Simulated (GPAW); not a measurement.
# 1T-SbSeI monolayer in an electric field, part 2 of 3

Wanted: the out-of-plane polarisability of 1T-SbSeI monolayer.

GPAW 26.7.0; GPAW, PAW setups; layer in a repeated cell with vacuum, relaxation of atoms and in-plane cell (the session's first sound run).

So far, dipole along the normal (e·Å): step 2 (relaxation) -0.00432; step 3 (the slab's potential) -0.00300.

## Step 4: In a field

Level of this step: GPAW, PAW setups; slab in vacuum (GPAW).

A uniform field along the normal polarises the slab; the atoms stay fixed, so this is the electronic response alone.

run.py

```python
import json
import numpy as np
from ase import Atoms
from gpaw import GPAW, PW
from gpaw.external import ConstantElectricField

slab = Atoms(
    ['I', 'Sb', 'Se'],
    positions=[
        [2.08345, 1.20288, 8.00000],
        [0.00000, -0.00000, 10.10730],
        [-0.00000, 2.40576, 11.57521]],
    cell=[[4.1669, -0.0, 0.0], [-2.08345, 3.60864, 0.0], [0.0, 0.0, 19.5752]],
    pbc=[True, True, False])

slab.calc = GPAW(mode=PW(400), xc='PBE', kpts={'size': (9, 9, 1), 'gamma': True},
                 occupations={'name': 'fermi-dirac', 'width': 0.05}, nbands='160%',
                 convergence={'density': 1e-05}, maxiter=200,
                 poissonsolver={'dipolelayer': 'xy'},
                 external=ConstantElectricField(-0.2, [0, 0, 1]),
                 symmetry={'tolerance': 1e-3}, txt='slab.txt')
result = {}
energy = slab.get_potential_energy()
fermi = slab.calc.get_fermi_level()
v = slab.calc.get_electrostatic_potential().mean((0, 1)) - fermi
n = slab.calc.get_pseudo_density().mean((0, 1))
L = slab.cell[2, 2]
z = np.arange(len(v)) * L / len(v)
low, high = slab.positions[:, 2].min(), slab.positions[:, 2].max()
below, above = np.interp([low - 5.8, high + 5.8], z, v)
slopes = [np.interp(x, z, np.gradient(v, z)) for x in (low - 5.8, high + 5.8)]
eps = np.array([[slab.calc.get_eigenvalues(k, s) for k in range(len(slab.calc.get_ibz_k_points()))]
                for s in range(slab.calc.get_number_of_spins())]) - fermi
top, bottom = eps[eps < 0].max(), eps[eps > 0].min()
dipole = slab.get_dipole_moment()[2]
print(f'energy {energy:.4f} eV, Fermi level {fermi:.4f} eV, dipole {dipole:.5f} e A')
print(f'potential 5.8 A off the faces, from the Fermi level: lower {below:.4f} eV, upper {above:.4f} eV')
print(f'slope of the potential there: lower {slopes[0]:.5f}, upper {slopes[1]:.5f} eV/A')
print(f'nearest levels on the mesh: {top:.4f} and {bottom:.4f} eV')
print('magnetic moment', round(slab.get_magnetic_moment(), 3))
result.update(energy=energy, fermi=fermi, dipole=dipole, below=below, above=above, slopes=slopes, edges=[top, bottom],
              z=z.tolist(), v=v.tolist(), n=n.tolist(), positions=slab.positions.tolist(),
              forces=slab.get_forces(apply_constraint=False).tolist(), moments=slab.get_magnetic_moments().tolist())
json.dump(result, open('result.json', 'w'))
```

Run with:

```sh
$ OMP_NUM_THREADS=1 OPENBLAS_NUM_THREADS=1 python run.py
```

The program printed:

```text
energy -10.1855 eV, Fermi level -1.6766 eV, dipole -0.09820 e A
potential 5.8 A off the faces, from the Fermi level: lower 4.3950 eV, upper 5.5766 eV
slope of the potential there: lower 0.00012, upper 0.00024 eV/A
nearest levels on the mesh: -0.6892 and 0.5962 eV
magnetic moment 0.0
```

Run time: 33 s. Hardware: 1 thread of AMD EPYC 9R14 (Zen 4), shared host; peak memory 0.34 GiB.

Numbers from this step:

| Property | Result |
| --- | --- |
| dipole along the normal | -0.09820 e·Å |
| levels nearest the Fermi level on the mesh | -0.6892, 0.5962 eV from the Fermi level |
| potential below the slab, the applied field's own ramp left out | 4.395 eV from the Fermi level |
| potential above the slab, the applied field's own ramp left out | 5.577 eV from the Fermi level |

Electrostatic potential energy of an electron (without an applied field's), less the Fermi level, planar mean against z:

```
z (Å)  electrostatic potential energy of an electron (without an applied field's), less the Fermi level, planar mean (eV)
  0.0                                                                                                                4.99
  0.5                                                                                                                4.39
  1.0                                                                                                                4.40
  1.5                                                                                                                4.39
  2.0                                                                                                                4.40
  2.5                                                                                                                4.39
  3.0                                                                                                                4.39
  3.5                                                                                                                4.39
  4.0                                                                                                                4.39
  4.5                                                                                                                4.39
  5.0                                                                                                                4.39
  5.5                                                                                                                4.37
  6.0                                                                                                                4.27
  6.5                                                                                                                3.82
  7.0                                                                                                                1.81
  7.5                                                                                                               -5.53
  8.0                                                                                                               -14.4
  8.5                                                                                                               -6.15
  9.0                                                                                                              -0.611
  9.5                                                                                                               -4.30
 10.0                                                                                                               -13.1
 10.5                                                                                                               -8.99
 11.0                                                                                                               -5.12
 11.5                                                                                                               -11.6
 12.0                                                                                                               -3.66
 12.5                                                                                                                3.18
 13.0                                                                                                                5.01
 13.5                                                                                                                5.44
 14.0                                                                                                                5.54
 14.5                                                                                                                5.57
 15.0                                                                                                                5.57
 15.5                                                                                                                5.58
 16.0                                                                                                                5.58
 16.5                                                                                                                5.58
 17.0                                                                                                                5.58
 17.5                                                                                                                5.58
 18.0                                                                                                                5.58
 18.5                                                                                                                5.58
 19.0                                                                                                                5.58
```

The dipole is now -0.0982 e Å, against -0.0030 in the run without a field.

## Step 5: In a field

run.py, as its differences from that of step 4:

```diff
@@ -19,3 +19,3 @@
                  poissonsolver={'dipolelayer': 'xy'},
-                 external=ConstantElectricField(-0.2, [0, 0, 1]),
+                 external=ConstantElectricField(-0.1, [0, 0, 1]),
                  symmetry={'tolerance': 1e-3}, txt='slab.txt')
```

The program printed:

```text
energy -10.1781 eV, Fermi level -1.6791 eV, dipole -0.05069 e A
potential 5.8 A off the faces, from the Fermi level: lower 4.6843 eV, upper 5.2942 eV
slope of the potential there: lower 0.00004, upper 0.00016 eV/A
nearest levels on the mesh: -0.6860 and 0.5927 eV
magnetic moment 0.0
```

Run time: 31 s. Hardware: 1 thread; peak memory 0.34 GiB.

This step gave:

- dipole along the normal: -0.05069 e·Å
- levels nearest the Fermi level on the mesh: -0.6860, 0.5927 eV from the Fermi level
- potential below the slab, the applied field's own ramp left out: 4.684 eV from the Fermi level
- potential above the slab, the applied field's own ramp left out: 5.294 eV from the Fermi level

Table of electrostatic potential energy of an electron (without an applied field's), less the Fermi level, planar mean by z:

```
z (Å)  electrostatic potential energy of an electron (without an applied field's), less the Fermi level, planar mean (eV)
  0.0                                                                                                                4.99
  0.5                                                                                                                4.68
  1.0                                                                                                                4.68
  1.5                                                                                                                4.68
  2.0                                                                                                                4.68
  2.5                                                                                                                4.68
  3.0                                                                                                                4.68
  3.5                                                                                                                4.68
  4.0                                                                                                                4.68
  4.5                                                                                                                4.68
  5.0                                                                                                                4.68
  5.5                                                                                                                4.66
  6.0                                                                                                                4.55
  6.5                                                                                                                4.09
  7.0                                                                                                                2.06
  7.5                                                                                                               -5.31
  8.0                                                                                                               -14.2
  8.5                                                                                                               -6.02
  9.0                                                                                                              -0.535
  9.5                                                                                                               -4.27
 10.0                                                                                                               -13.1
 10.5                                                                                                               -9.06
 11.0                                                                                                               -5.24
 11.5                                                                                                               -11.8
 12.0                                                                                                               -3.87
 12.5                                                                                                                2.93
 13.0                                                                                                                4.74
 13.5                                                                                                                5.16
 14.0                                                                                                                5.26
 14.5                                                                                                                5.29
 15.0                                                                                                                5.29
 15.5                                                                                                                5.29
 16.0                                                                                                                5.29
 16.5                                                                                                                5.29
 17.0                                                                                                                5.29
 17.5                                                                                                                5.29
 18.0                                                                                                                5.29
 18.5                                                                                                                5.29
 19.0                                                                                                                5.29
```

The dipole is now -0.0507 e Å, against -0.0030 in the run without a field.

## Step 6: In a field

run.py, as its differences from that of step 5:

```diff
@@ -19,3 +19,3 @@
                  poissonsolver={'dipolelayer': 'xy'},
-                 external=ConstantElectricField(-0.1, [0, 0, 1]),
+                 external=ConstantElectricField(-0.05, [0, 0, 1]),
                  symmetry={'tolerance': 1e-3}, txt='slab.txt')
```

The program printed:

```text
energy -10.1762 eV, Fermi level -1.6807 eV, dipole -0.02695 e A
potential 5.8 A off the faces, from the Fermi level: lower 4.8295 eV, upper 5.1537 eV
slope of the potential there: lower 0.00000, upper 0.00012 eV/A
nearest levels on the mesh: -0.6844 and 0.5909 eV
magnetic moment 0.0
```

Run time: 31 s. Hardware: 1 thread; peak memory 0.34 GiB.

Table of electrostatic potential energy of an electron (without an applied field's), less the Fermi level, planar mean by z:

```
z (Å)  electrostatic potential energy of an electron (without an applied field's), less the Fermi level, planar mean (eV)
  0.0                                                                                                                4.99
  0.5                                                                                                                4.83
  1.0                                                                                                                4.83
  1.5                                                                                                                4.83
  2.0                                                                                                                4.83
  2.5                                                                                                                4.83
  3.0                                                                                                                4.83
  3.5                                                                                                                4.83
  4.0                                                                                                                4.83
  4.5                                                                                                                4.83
  5.0                                                                                                                4.82
  5.5                                                                                                                4.80
  6.0                                                                                                                4.70
  6.5                                                                                                                4.23
  7.0                                                                                                                2.19
  7.5                                                                                                               -5.20
  8.0                                                                                                               -14.1
  8.5                                                                                                               -5.96
  9.0                                                                                                              -0.497
  9.5                                                                                                               -4.26
 10.0                                                                                                               -13.1
 10.5                                                                                                               -9.09
 11.0                                                                                                               -5.30
 11.5                                                                                                               -11.8
 12.0                                                                                                               -3.98
 12.5                                                                                                                2.81
 13.0                                                                                                                4.61
 13.5                                                                                                                5.03
 14.0                                                                                                                5.12
 14.5                                                                                                                5.15
 15.0                                                                                                                5.15
 15.5                                                                                                                5.15
 16.0                                                                                                                5.15
 16.5                                                                                                                5.15
 17.0                                                                                                                5.15
 17.5                                                                                                                5.15
 18.0                                                                                                                5.15
 18.5                                                                                                                5.15
 19.0                                                                                                                5.15
```

(Continued in part 3 of 3.)

[Logs are printed without paths, hosts, clocks, repeated set-up lines and the standing remarks that a program may print on its own settings, such as how far it seeks lower states.]

[Hosts, paths, dates, database ids (printed as entryN), source tags and the programs' standing remarks are cut or masked in the printed files.]
